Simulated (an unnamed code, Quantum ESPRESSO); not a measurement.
# 1T-ZrS2, 2 layers, AA stacking: the gap on the mesh at a withheld member of a series

**Set-up.** Quantum ESPRESSO 7.5, PBE, SG15 norm-conserving. Cell and atoms are relaxed under PBE-D3(BJ) (GBRV files) and held. Screened hybrids with norm-conserving files, screening 0.106 per bohr, fixed occupations, a 9×9×1 mesh with exchange on 3×3×1 q points. Levels count from the potential in the middle of the vacuum. The series steps the share of short-range exact exchange (0.25 is HSE06, 0 is PBE).

```
share of short-range exact exchange  gap on the mesh (eV)
                                  0                 1.048
                              0.125                 1.483
                               0.25                 1.947
                                0.3                 2.140
```

One more run was made and is withheld. What is the gap on the mesh at 0.4?

By hand: The rows at 0.25 and 0.3 give a slope of (2.140 − (1.947))/(0.3 − (0.25)) = 3.86, so a straight line gives 2.526 eV. A parabola through these and the row at 0.125 gives 2.539 eV.

What the calculation gave: 2.538 eV. The line misses by −0.012 and the parabola by +0.001 eV. Both misses are under 5 % of the step from the nearer row.

Caveats: Gaps are those of the mesh; no spin-orbit coupling; the q mesh was not tested; the geometry stays that of PBE-D3(BJ).

Wall times in the study that this comes from, which may hold more runs than are used here (ZrS2, 6 atoms), all on 4 MPI ranks of Arm Neoverse V1, shared host:

| program | run | level | k-mesh | cutoff | runs | wall time |
| --- | --- | --- | --- | --- | --- | --- |
| Quantum ESPRESSO's pw.x | SCF | PBE | 9×9×1 | 60 Ry | 1 | 41 s |
| Quantum ESPRESSO's pp.x | post-processing | PBE | – | – | 1 | 0.81 s |
| Quantum ESPRESSO's pw.x | SCF | screened hybrid | 9×9×1 | 60 Ry | 3 | 4.1 to 7.3 min each |
| Quantum ESPRESSO's pp.x | post-processing | screened hybrid | – | – | 3 | 0.83 to 0.85 s each |
| Quantum ESPRESSO's pw.x | SCF | HSE06 | 9×9×1 | 60 Ry | 1 | 6.8 min |
| Quantum ESPRESSO's pp.x | post-processing | HSE06 | – | – | 1 | 0.85 s |

Each time is that of one step. Some steps read the files of earlier runs, which need not all be listed here.

[Logs are printed without paths, hosts, clocks, repeated set-up lines and the standing remarks that a program may print on its own settings, such as how far it seeks lower states.]
